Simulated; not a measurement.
# What other settings do to the phonons of KF(001) slab, 2 layers, part 2 of 2

Which inputs matter for the phonons of KF(001) slab, 2 layers, and which break the run?

DFT LDA, scalar-relativistic, plane waves, PAW.

So far. Step 2 (Modes at Γ): Before it was imposed, the acoustic sum rule was missed by 1.1e-5 eV/Å² and the charge sum rule by 3.1e-5 e. Small misses are needed for a sound result but don't prove that mesh and cutoff are converged. The lowest optical mode is real, 69.3 cm⁻¹.

### 3. Phonons on a q mesh (continued)

Frequencies (cm⁻¹) solved at each irreducible wavevector; negative means imaginary. Frequencies by wavevector, by row:

| q in reciprocal lattice units | star | mode 1 | mode 2 | mode 3 | mode 4 | mode 10 | mode 11 | mode 12 |
| --- | --- | --- | --- | --- | --- | --- | --- | --- |
| 0 0 0 | 1 | 0 | 0 | 0 | 69.3 | 239.7 | 239.7 | 284.3 |
| 0 0.25 0 | 4 | 36.2 | 88.3 | 107.2 | 116.1 | 229.1 | 282.9 | 318.7 |
| 0 -0.5 0 | 2 | 86.4 | 86.4 | 137.6 | 137.6 | 213.2 | 283.9 | 283.9 |
| 0.25 0.25 0 | 4 | 45.9 | 76.9 | 115.7 | 121 | 245.9 | 256.8 | 280.5 |
| 0.25 -0.5 0 | 4 | 76.4 | 76.4 | 130.9 | 130.9 | 238 | 259.6 | 259.6 |
| -0.5 -0.5 0 | 1 | 67.8 | 67.8 | 107.4 | 107.4 | 246.4 | 250.7 | 250.7 |

Symmetry leaves 6 wavevectors to solve. The lowest mode among them, the acoustic zeros apart, lies at q = (0, 0.25, 0) and is real, 36.2 cm⁻¹.

### 4. Test: Raman on, field off

The change under test: Raman on, field off. Against the base run the input also has no q mesh and a cap on SCF iterations.

input.yaml reads:

```yaml
crystal:
  lattice:
    - [2.5330167965, 2.5330167965, 0.0]
    - [-2.5330167965, 2.5330167965, 0.0]
    - [0.0, 0.0, 29.1500029]
  atoms:
    - { symbol: F, position: [0.5, 0.5, 0.2262840572] }
    - { symbol: F, position: [0.0, 0.0, 0.3114517383] }
    - { symbol: K, position: [0.0, 0.0, 0.2242154458] }
    - { symbol: K, position: [0.5, 0.5, 0.3135203498] }
  periodic: [true, true, false]
kpoints:
  mp_grid: { grid: [8, 8, 1] }
hamiltonian:
  xc: lda
scf:
  occupations: { method: fixed }
  max_iter: 70
output:
  eigenvalues: true
phonons:
  method: dfpt
  dielectric: false
  raman: true
```

Run with:

```
$ dft run input.yaml --threads 8 --pin off --max-ram 14336MiB --backend cpu --events-out ev --progress --plain --runs-dir out
```

Numbers of over 12 decimals in the logs are rounded to 6 here.

What it wrote:

```text
Error: invalid value for `phonons.raman`: set without dielectric: true under method: dfpt — Raman tensors are formed of the response to a field; remove raman, or set dielectric: true
```

Run time: 0.04 s. Hardware: 8 threads of Arm Neoverse V1, shared host; peak memory 0.032 GiB.

The input was rejected at the start.

The program's message: “Error: invalid value for `phonons.raman`: set without dielectric: true under method: dfpt — Raman tensors are formed of the response to a field; remove raman, or set dielectric: true”

The fault put into the input: Raman tensors without the field response.

### 5. Test: symmetry off

The change under test: symmetry off. The result should not change, only the cost. Against the base run the input also has no typed dielectric and Born tensors and no q mesh.

Changes to input.yaml since step 4:

```diff
@@ -10,2 +10,3 @@
     - { symbol: K, position: [0.5, 0.5, 0.3135203498] }
+  symmetry: { detect: false }
   periodic: [true, true, false]
@@ -17,3 +18,2 @@
   occupations: { method: fixed }
-  max_iter: 70
 output:
@@ -22,3 +22 @@
   method: dfpt
-  dielectric: false
-  raman: true
```

What it wrote:

```text
[...]
Crystal: 4 atoms, lattice volume = 374.063 Å³
Basis set: ecut = 420 eV, 7269 PW (Γ), exchange–correlation on 48×48×400 points (8 copies of the dense FFT grid, shifted against one another)
Bands: 20, of which v1, the nominal top of the filled ones, is band 16 counted from 1 (15 counted from 0)
Symmetry: 1 space group operations
k-points: 34 of 64 (time reversal used)
[...]
SCF iter   1: F=—  HF=-4585.162376 eV  |F-HF|=—  |Δ(HF+E_count)|=         —  Δρ=6.77e-3  dr2=1.24e-1  ethr=1.77e-3  ⟨swp⟩=6.5  Hψ=3486  notcnv=0  defer=65
[...]
SCF iter  10: F=-4585.128611 eV  HF=-4585.128611 eV  |F-HF|=3.64e-12  |Δ(HF+E_count)|=  1.18e-10  Δρ=5.63e-8  dr2=6.48e-12  ethr=1.00e-12  ⟨swp⟩=18.0  Hψ=6019  notcnv=0
SCF 1 converged in 10 iterations: F = -4585.128611 eV  dr2 = 6.48e-12
[...]
SCF converged after 10 iterations
Free energy (F): -4585.128611 eV
[...]
Internal energy: -4585.128611 eV  (E = F + TS)
E sigma→0 (E₀):  -4585.128611 eV
Fermi energy:    -6.338379 eV
[...]
--- Band table (eV; the first three rows and the last of 34) ---
  k-point 0: bands = [... 12 lower, -6.3682, -6.3682, -6.3384, -6.3384, -0.8617 (-0.8619°), -0.4955 (-0.4972°), 0.3773, 0.4964]
  k-point 1: bands = [... 12 lower, -6.4774, -6.4701, -6.4391, -6.4146, -0.6471 (-0.6473°), -0.3199 (-0.3216°), 0.5717, 0.6779]
  k-point 2: bands = [... 12 lower, -6.6841, -6.6102, -6.6084, -6.5950, -0.0540 (-0.0543°), 0.1948 (0.1934°), 1.1402, 1.2174]
  k-point 33: bands = [... 12 lower, -6.4628, -6.4628, -6.3688, -6.3688, 2.2032, 2.2032, 3.7923, 3.7923]
  ° read free of the cell's end (the report's vacuum.weakly_bound_levels)
[...]
k mesh reduced under 1 symmetry operation, with k and −k counted as one. Each operation leaves every solved perturbation unchanged. A smaller set is not used because the run's symmetry group and k mesh have no further operation
  ASR residual: 1.141e-4 → 0.000e0 eV/Å²; symmetrization residual: 3.259e-6 eV/Å²
  ASR residual per site (eV/Å²): 1.14e-4 7.70e-5 2.13e-5 1.58e-5
[...]
non-analytic LO–TO correction: not included (Born effective charges unavailable; polar crystals: no LO–TO splitting at Γ)
```

The job ended after 62 s (8 threads; peak memory 1.3 GiB).

Numbers from this step:

| Quantity | Value |
| --- | --- |
| sum-rule residual before enforcement | 1.14e-4 eV/Å² |

Without the LO-TO term. Patterns of degenerate modes are one choice out of their space. The modes at Γ (shares of kinetic energy by element, %):

| mode | frequency (cm⁻¹) | symmetry | F % | K % |
| --- | --- | --- | --- | --- |
| 1 | 0.0 | acoustic | 33 | 67 |
| 2 | 0.0 | acoustic | 33 | 67 |
| 3 | 0.0 | acoustic | 33 | 67 |
| 4 | 69.3 | Eg | 33 | 67 |
| 5 | 69.3 | Eg | 33 | 67 |
| 6 | 161.8 | A1g | 0 | 100 |
| 7 | 191.6 | A1g | 100 | 0 |
| 8 | 236.8 | Eu | 67 | 33 |
| 9 | 236.8 | Eu | 67 | 33 |
| 10 | 239.7 | Eg | 67 | 33 |
| 11 | 239.7 | Eg | 67 | 33 |
| 12 | 284.3 | A2u | 67 | 33 |

With symmetry off the modes at Γ move by less than 0.1 cm⁻¹.

### 6. Summary of results

| Property | Result |
| --- | --- |
| highest optical mode at the zone centre (no LO-TO term), base | 284 cm⁻¹ |
| lowest optical zone-centre mode, base | 69.3 cm⁻¹ |
| highest optical mode at the zone centre (no LO-TO term), symmetry off | 284 cm⁻¹ |
| lowest optical zone-centre mode, symmetry off | 69.3 cm⁻¹ |

In words: With Raman on, field off the run was refused at the start: Raman tensors without the field response. With symmetry off the modes at Γ move by less than 0.1 cm⁻¹. In a sheet or slab the interpolated bending branch near Γ is rough, since the rotational sum rule isn't imposed. Dielectric tensors refer to the cell with its vacuum. The starting cell was built on a prototype and not taken from a measurement. These are harmonic frequencies at zero temperature: anharmonic shifts, linewidths and thermal expansion are left out.

[Logs are printed without paths, hosts, clocks, repeated set-up lines and the standing remarks that a program may print on its own settings, such as how far it seeks lower states.]

[Hosts, paths, dates, database ids (printed as entryN), source tags and the programs' standing remarks are cut or masked in the printed files.]
